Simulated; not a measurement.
# A thicker film of BaO (110) from two thinner ones

In a field along its normal an insulating film takes a dipole p. Written as a length, p/(ε₀AE), it should grow by 1 − 1/ε for each ångström added.

How it was computed: unnamed code, plane waves with PAW datasets (the program's set soft_2), PBE; rocksalt films relaxed at a bulk in-plane lattice constant near the measured one, then held in weak fields of both signs with a dipole correction (A is the cell's area, E the outer field).

| run | distance between the outer atoms (Å) | p/(ε₀AE) (Å) |
| --- | --- | --- |
| 5 units | 7.749 | 8.675 |
| 8 units | 13.865 | 13.103 |
| 12 units | 21.771 | ? |

Q: Estimate the withheld value from the rows shown.

Two rows fix a line: slope = (13.103 − 8.675) / (13.865 − 7.749) = 0.7240, intercept 3.0647. That slope means ε = 1/(1 − 0.7240) = 3.62. At 21.771 it gives 0.7240 × 21.771 + 3.0647 = 18.827 Å, beyond the rows fitted. Rounding of the rows alone allows about ±0.003 Å there; two rows can't show whether the line holds.

The run itself gives 19.136 Å: a miss of +0.309 Å, or 1.6 % of the value. The slope has not quite settled among the thinner films: the two thickest films give ε = 4.22.

Caveats: This is the electronic response alone. A unit is one step of the cut along the normal (a plane, a pair of planes or a cell), and the layers relax along it, away from their bulk spacing where the functional's lattice constant differs from the one held.

Measured cost of this study's runs, whether or not they are used above (BaO), all on 8 threads of Arm Neoverse V1, shared host:

| run | level | atoms | k-mesh | cutoff | runs | wall time |
| --- | --- | --- | --- | --- | --- | --- |
| relaxation of atoms | PBE | 10 | 8×6×1 | 420 eV | 3 | 47 to 60 s each |
| SCF | PBE | 10 | 8×6×1 | 420 eV | 3 | 12 to 16 s each |
| relaxation of atoms | PBE | 16 | 8×6×1 | 420 eV | 1 | 2.5 min |
| SCF | PBE | 16 | 8×6×1 | 420 eV | 3 | 29 to 37 s each |
| relaxation of atoms | PBE | 24 | 8×6×1 | 420 eV | 3 | 4.5 to 5.7 min each |
| SCF and DOS | PBE | 24 | 8×6×1 | 420 eV | 1 | 75 s |
| SCF | PBE | 24 | 8×6×1 | 420 eV | 2 | 81 to 82 s each |
| SCF and bands | PBE | 2 | 10×10×10 | 420 eV | 1 | 0.76 s |
| align-bands (post-processing) | PBE | 24 | – | – | 2 | 0.06 to 0.08 s each |
| SCF | HSE06 | 2 | 6×6×6 | 420 eV | 1 | 3.7 s |
